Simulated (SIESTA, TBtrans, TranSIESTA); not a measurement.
# Pd(111) with the stacking steps - + -: electron transport, part 2 of 2

A study of how the conductance of Pd(111) with the stacking steps - + - changes with the level of theory. The current runs along the third cell vector; the first and last atoms are layers of the leads.

SIESTA 5.4.2, TranSIESTA 5.4.2 and TBtrans 5.4.2; PBE, numerical atomic orbitals (DZP), PseudoDojo norm-conserving files converted to PSML; other levels are named step by step (the session's first sound run).

So far, conductance (G₀): step 4 (T(E) at 0 V, case PBE, DZP) 0.868; step 6 (transmission at zero bias, case periodic cell) 0.868; step 8 (T(E) at 0 V, case basis TZP, energy shift 0.002 Ry) 0.862; step 10 (transmission at zero bias, case basis TZP) 0.870. Also open channels of the lead: 1.39 in steps 4, 6, 8 and 10.

In doubt: a PseudoDojo file used here is known to give poor structures and forces (steps 11, 12, 14, 15, 16), which bears on pressures, cells, forces and phonons.

### 11. The junction at zero bias, case two zetas on s and p semicore shells

This step: PBE, numerical atomic orbitals (DZP), PseudoDojo norm-conserving files converted to PSML; open system by non-equilibrium Green functions (TranSIESTA 5.4.2).

Changed here: two zetas on s and p semicore shells. A second zeta on the semicore shells lowers the energy and can shift d bands. The electrode was run again at this level first.

File DEV.fdf:

```
SystemLabel DEV
NumberOfAtoms 16
NumberOfSpecies 1
%block ChemicalSpeciesLabel
  1 46 Pd
%endblock ChemicalSpeciesLabel
LatticeConstant 1.0 Ang
%block LatticeVectors
  2.786001 0.000000 0.000000
  1.393000 2.412747 0.000000
  0.000000 0.000000 36.396161
%endblock LatticeVectors
AtomicCoordinatesFormat Ang
%block AtomicCoordinatesAndAtomicSpecies
  0.000000 0.000000 1.137380 1
  1.393000 0.804249 3.412140 1
  2.786001 1.608498 5.686900 1
  0.000000 0.000000 7.961660 1
  1.393000 0.804249 10.236420 1
  2.786001 1.608498 12.511180 1
  1.393000 0.804249 14.785940 1
  2.786001 1.608498 17.060700 1
  1.393000 0.804249 19.335461 1
  2.786001 1.608498 21.610221 1
  0.000000 0.000000 23.884981 1
  1.393000 0.804249 26.159741 1
  2.786001 1.608498 28.434501 1
  0.000000 0.000000 30.709261 1
  1.393000 0.804249 32.984021 1
  2.786001 1.608498 35.258781 1
%endblock AtomicCoordinatesAndAtomicSpecies
XC.Functional GGA
XC.Authors PBE
PAO.BasisSize DZP
PAO.EnergyShift 0.01 Ry
PAO.SplitNorm 0.15
Mesh.Cutoff 300 Ry
ElectronicTemperature 300 K
Spin non-polarized
MaxSCFIterations 200
SCF.MustConverge true
SCF.DM.Tolerance 0.002
SCF.H.Tolerance 0.03 eV
TS.SCF.DM.Tolerance 0.0001
TS.SCF.H.Tolerance 2.205e-04 Ry
SCF.Mixer.Method Pulay
SCF.Mixer.Weight 0.05
SCF.Mixer.History 10
WriteMullikenPop 1
%block PAO.Basis
Pd 4
  n=4 0 2
    0.0 0.0
  n=5 0 2 P 1
    0.0 0.0
  n=4 1 2
    0.0 0.0
  n=4 2 2
    0.0 0.0
%endblock PAO.Basis
%block kgrid.MonkhorstPack
  10 0 0 0.0
  0 10 0 0.0
  0 0 2 0.0
%endblock kgrid.MonkhorstPack
%block TS.Elecs
  Left
  Right
%endblock TS.Elecs
%block TS.Elec.Left
  HS ELEC.TSHS
  DM-init bulk
  chemical-potential Left
  semi-inf-direction -A3
  electrode-position 1
  bulk true
  Eta 0.0001 eV
  Out-of-core true
  tbt.Out-of-core false
%endblock TS.Elec.Left
%block TS.Elec.Right
  HS ELEC.TSHS
  DM-init bulk
  chemical-potential Right
  semi-inf-direction +A3
  electrode-position end -1
  bulk true
  Eta 0.0001 eV
  Out-of-core true
  tbt.Out-of-core false
%endblock TS.Elec.Right
%block TS.ChemPots
  Left
  Right
%endblock TS.ChemPots
%block TS.ChemPot.Left
  mu V/2
  contour.eq
    begin
      C-Left
      T-Left
    end
%endblock TS.ChemPot.Left
%block TS.Contour.C-Left
  part circle
  from -110.0 eV + V/2 to -10 kT + V/2
  points 40
  method g-legendre
%endblock TS.Contour.C-Left
%block TS.Contour.T-Left
  part tail
  from prev to inf
  points 10
  method g-fermi
%endblock TS.Contour.T-Left
%block TS.ChemPot.Right
  mu -V/2
  contour.eq
    begin
      C-Right
      T-Right
    end
%endblock TS.ChemPot.Right
%block TS.Contour.C-Right
  part circle
  from -110.0 eV - V/2 to -10 kT - V/2
  points 40
  method g-legendre
%endblock TS.Contour.C-Right
%block TS.Contour.T-Right
  part tail
  from prev to inf
  points 10
  method g-fermi
%endblock TS.Contour.T-Right
TS.Elecs.Neglect.Principal true
TS.Contours.Eq.Pole 2.5 eV
%block TS.Contours.nEq
  neq
%endblock TS.Contours.nEq
%block TS.Contour.nEq.neq
  part line
  from -|V|/2 - 5 kT to |V|/2 + 5 kT
  delta 0.02 eV
  method mid-rule
%endblock TS.Contour.nEq.neq
Diag.ParallelOverK true
SaveElectrostaticPotential true
DM.UseSaveDM true
SolutionMethod transiesta
TS.Voltage 0 eV
TS.SCF.dQ.Converge false
TS.Contours.nEq.Eta 0.005 eV
```

On the command line:

```console
OMP_NUM_THREADS=1 mpirun -n 4 siesta DEV.fdf > semicore.scf0.out
```

Run time: 11 min. Hardware: 4 MPI ranks of Arm Neoverse V1, shared host; peak memory 1 GiB.

The open region is not held to a fixed charge; it ends 6.8e-4 electron over neutrality, which is small.

### 12. T(E) at 0 V, case two zetas on s and p semicore shells

This step: PBE, numerical atomic orbitals (DZP), PseudoDojo norm-conserving files converted to PSML; open system by non-equilibrium Green functions (TBtrans 5.4.2).

File TBT.fdf:

```
TS.Voltage 0 eV
%block TBT.k
  18 0 0 0.0
  0 18 0 0.0
  0 0 1 0.0
%endblock TBT.k
%block TBT.Contour.line
  from -1.02 eV to 1.02 eV
  delta 0.04 eV
  method mid-rule
%endblock TBT.Contour.line
TBT.T.Bulk true
TBT.DOS.Gf true
TBT.T.Eig 0
TBT.Elecs.Eta 0.0001 eV
%include DEV.fdf
```

On the command line:

```console
OMP_NUM_THREADS=1 mpirun -n 4 tbtrans TBT.fdf > semicore.tbt0.out
```

The job ended after 88 s (4 MPI ranks; peak memory 0.21 GiB).

One spin. Table of transmission by energy, zero at the Fermi level:

| energy (eV) | transmission |
| --- | --- |
| -1.000 | 1.36 |
| -0.920 | 1.36 |
| -0.800 | 1.45 |
| -0.720 | 1.51 |
| -0.600 | 1.51 |
| -0.520 | 1.41 |
| -0.440 | 1.49 |
| -0.320 | 1.46 |
| -0.240 | 1.46 |
| -0.160 | 1.32 |
| -0.040 | 0.989 |
| 0.000 | 0.898 |
| 0.040 | 0.758 |
| 0.160 | 0.466 |
| 0.240 | 0.407 |
| 0.320 | 0.408 |
| 0.440 | 0.471 |
| 0.520 | 0.500 |
| 0.600 | 0.516 |
| 0.720 | 0.517 |
| 0.800 | 0.521 |
| 0.920 | 0.530 |
| 1.000 | 0.533 |

The conductance is 0.878 G0, 1.2 % over that of the case PBE, DZP. Per area that is a resistance of 9.9e-4 Ω µm², or 0.375 fΩ m² once the contact resistance of the lead's 1.416 channels (thermal mean) is taken off.

### 13. The ladder of levels

This step: transmission of one junction over levels of basis, functional and code, with cost (SIESTA post-processed).

The levels are set side by side. They share one geometry, unless a row names other leads, so they differ by the settings that each row names.

Times from shared hosts. Ladder, by row:

| level | program | T at E_F, sum over listed spins | conductance (G0) | r.m.s. of T(E) from the first row | core-minutes, all zero-bias steps |
| --- | --- | --- | --- | --- | --- |
| PBE, DZP | TBtrans | 0.8878 | 0.8683 | 0 | 21.96 |
| periodic cell | TBtrans | 0.8875 | 0.8681 | 8.11e-4 | 13.05 |
| basis TZP, energy shift 0.002 Ry | TBtrans | 0.8811 | 0.8617 | 0.01704 | 124.9 |
| basis TZP | TBtrans | 0.8894 | 0.8697 | 0.005228 | 42.34 |
| two zetas on s and p semicore shells | TBtrans | 0.8983 | 0.8784 | 0.01617 | 50.96 |

1e-10 stands for smaller values and for energies where a level's lead has no channel. The transmission by energy, zero at the Fermi level:

| energy (eV) | PBE, DZP | periodic cell | basis TZP, energy shift 0.002 Ry | basis TZP | two zetas on s and p semicore shells |
| --- | --- | --- | --- | --- | --- |
| -1.000 | 1.39 | 1.39 | 1.39 | 1.39 | 1.36 |
| -0.920 | 1.37 | 1.37 | 1.37 | 1.37 | 1.36 |
| -0.800 | 1.46 | 1.46 | 1.43 | 1.46 | 1.45 |
| -0.720 | 1.56 | 1.56 | 1.55 | 1.54 | 1.51 |
| -0.600 | 1.52 | 1.52 | 1.51 | 1.52 | 1.51 |
| -0.520 | 1.42 | 1.42 | 1.42 | 1.42 | 1.41 |
| -0.440 | 1.51 | 1.51 | 1.49 | 1.51 | 1.49 |
| -0.400 | 1.43 | 1.42 | 1.40 | 1.42 | 1.40 |
| -0.320 | 1.42 | 1.43 | 1.41 | 1.43 | 1.46 |
| -0.200 | 1.37 | 1.37 | 1.38 | 1.37 | 1.38 |
| -0.120 | 1.23 | 1.23 | 1.19 | 1.23 | 1.24 |
| 0.000 | 0.888 | 0.887 | 0.881 | 0.889 | 0.898 |
| 0.120 | 0.538 | 0.536 | 0.532 | 0.539 | 0.547 |
| 0.200 | 0.411 | 0.410 | 0.409 | 0.411 | 0.414 |
| 0.320 | 0.405 | 0.405 | 0.405 | 0.405 | 0.408 |
| 0.400 | 0.460 | 0.460 | 0.463 | 0.464 | 0.501 |
| 0.480 | 0.462 | 0.461 | 0.455 | 0.456 | 0.460 |
| 0.600 | 0.515 | 0.515 | 0.515 | 0.516 | 0.516 |
| 0.720 | 0.516 | 0.516 | 0.516 | 0.516 | 0.517 |
| 0.800 | 0.518 | 0.518 | 0.518 | 0.518 | 0.521 |
| 0.880 | 0.522 | 0.523 | 0.522 | 0.523 | 0.527 |
| 1.000 | 0.530 | 0.530 | 0.530 | 0.530 | 0.533 |

### 14. The electrode run with other settings

This step: PBE, numerical atomic orbitals (SZP), PseudoDojo norm-conserving files converted to PSML; periodic bulk run (SIESTA 5.4.2).

System of this step: principal layer of the lead. The cell holds 3 atoms: 3 Pd. Its edges and angles: a = 2.786 Å, b = 2.786 Å, c = 6.824 Å, α = 90.0°, β = 90.0°, γ = 60.0°. The structure's axis is c.

File ELEC.fdf:

```
SystemLabel ELEC
NumberOfAtoms 3
NumberOfSpecies 1
%block ChemicalSpeciesLabel
  1 46 Pd
%endblock ChemicalSpeciesLabel
LatticeConstant 1.0 Ang
%block LatticeVectors
  2.786001 0.000000 0.000000
  1.393000 2.412747 0.000000
  0.000000 0.000000 6.824280
%endblock LatticeVectors
AtomicCoordinatesFormat Ang
%block AtomicCoordinatesAndAtomicSpecies
  0.000000 0.000000 1.137380 1
  1.393000 0.804249 3.412140 1
  2.786001 1.608498 5.686900 1
%endblock AtomicCoordinatesAndAtomicSpecies
XC.Functional GGA
XC.Authors PBE
PAO.BasisSize SZP
PAO.EnergyShift 0.01 Ry
PAO.SplitNorm 0.15
Mesh.Cutoff 300 Ry
ElectronicTemperature 300 K
Spin non-polarized
MaxSCFIterations 200
SCF.MustConverge true
SCF.DM.Tolerance 0.0001
SCF.H.Tolerance 0.001 eV
SCF.Mixer.Method Pulay
SCF.Mixer.Weight 0.05
SCF.Mixer.History 10
WriteMullikenPop 1
%block kgrid.MonkhorstPack
  5 0 0 0.0
  0 5 0 0.0
  0 0 14 0.0
%endblock kgrid.MonkhorstPack
Diag.ParallelOverK true
TS.HS.Save true
TS.DE.Save true
```

On the command line:

```console
OMP_NUM_THREADS=1 mpirun -n 4 siesta ELEC.fdf > dzp.v0.lead.out
```

Wall time 5 s (4 MPI ranks); peak memory 0.66 GiB.

The run finished with changed settings (scf_mesh = [5, 5, 2] and basis = "SZP"); it serves as a test.

### 15. Self-consistent junction, 0 V

This step: PBE, numerical atomic orbitals (SZP), PseudoDojo norm-conserving files converted to PSML; open system by non-equilibrium Green functions (TranSIESTA 5.4.2).

System of this step: Pd(111) with the stacking steps - + -. The cell holds 16 atoms: 16 Pd. Cell: a = 2.786 Å, b = 2.786 Å, c = 36.396 Å, α = 90.0°, β = 90.0°, γ = 60.0°. Regions: left electrode layer, 3 atoms (3 Pd); scattering region, 10 atoms (10 Pd); right electrode layer, 3 atoms (3 Pd). The structure's axis is c.

Changed here: SCF mesh 5×5×2, basis SZP. A coarser mesh for the density is cheaper.

Edit DEV.fdf of step 11 so:

```diff
@@ -33,3 +33,3 @@
 XC.Authors PBE
-PAO.BasisSize DZP
+PAO.BasisSize SZP
 PAO.EnergyShift 0.01 Ry
@@ -49,16 +49,5 @@
 WriteMullikenPop 1
-%block PAO.Basis
-Pd 4
-  n=4 0 2
-    0.0 0.0
-  n=5 0 2 P 1
-    0.0 0.0
-  n=4 1 2
-    0.0 0.0
-  n=4 2 2
-    0.0 0.0
-%endblock PAO.Basis
 %block kgrid.MonkhorstPack
-  10 0 0 0.0
-  0 10 0 0.0
+  5 0 0 0.0
+  0 5 0 0.0
   0 0 2 0.0
```

On the command line:

```console
OMP_NUM_THREADS=1 mpirun -n 4 siesta DEV.fdf > dzp.v0.scf0.out
```

Elapsed: 90 s, on 4 MPI ranks; peak memory 0.9 GiB.

The run finished with changed settings (scf_mesh = [5, 5, 2] and basis = "SZP"); it serves as a test.

Side by side:

| quantity | this run | sound run | difference |
| --- | --- | --- | --- |
| orbitals | 208 | 304 | -96 |
| excess charge of the open region (e) | -1.410e-4 | 3.390e-4 | -4.8e-4 |

### 16. Transmission at zero bias

This step: PBE, numerical atomic orbitals (SZP), PseudoDojo norm-conserving files converted to PSML; open system by non-equilibrium Green functions (TBtrans 5.4.2).

TBT.fdf is that of step 12.

On the command line:

```console
OMP_NUM_THREADS=1 mpirun -n 4 tbtrans TBT.fdf > dzp.v0.tbt0.out
```

Wall time 22 s (4 MPI ranks); peak memory 0.21 GiB.

The run finished with changed settings (scf_mesh = [5, 5, 2] and basis = "SZP"); it serves as a test.

Side by side:

| quantity | this run | sound run | difference |
| --- | --- | --- | --- |
| transmission at the Fermi level | 0.85133 | 0.88778 | -0.0364 |
| open channels of the lead | 1.4261 | 1.3899 | 0.0362 |
| conductance (G₀) | 0.85227 | 0.86829 | -0.0160 |
| conductance per area (S/m²) | 9.824e14 | 1.001e15 | -1.8e13 |
| thermopower (μV/K) | 23.053 | 23.295 | -0.242 |

### 17. What came out

```
conductance, PBE, DZP                             : 0.868 G₀
conductance, periodic cell                        : 0.868 G₀
conductance, basis TZP, energy shift 0.002 Ry     : 0.862 G₀
conductance, basis TZP                            : 0.870 G₀
conductance, two zetas on s and p semicore shells : 0.878 G₀
```

In words: The conductance is 0.868 G0 by PBE, DZP and spans 0.862 (basis TZP, energy shift 0.002 Ry) to 0.878 G0 (two zetas on s and p semicore shells) over the 5 levels of the ladder counted here; side tests aren't counted. So the choice hardly matters here. In the case PBE, DZP the junction passes 63 % of what the lead's channels allow. Among rungs that give a conductance the cost spans 13 to 125 core-minutes on shared hosts, where costs within about 30 % count as alike and the number of cycles enters too; among the ladder's rungs the cheapest within 10 % of the conductance by PBE, DZP is periodic cell, a match at the Fermi level that need not hold over the whole curve. The geometry stands as built, unrelaxed. The transverse mesh and the energy step were not refined, so the conductance is not shown to be converged. TranSIESTA warns that the electrodes have fewer than the 20 k-points along the current that it recommends. Of the session's 19 records, 4 are not shown: repeated electrode runs and relaxations, cycles of the same form as earlier ones, some side tests of settings, or summaries that rest on unsound runs.

[Logs are printed without paths, hosts, clocks, repeated set-up lines and the standing remarks that a program may print on its own settings, such as how far it seeks lower states.]

[Hosts, paths, dates, database ids (printed as entryN), source tags and the programs' standing remarks are cut or masked in the printed files.]
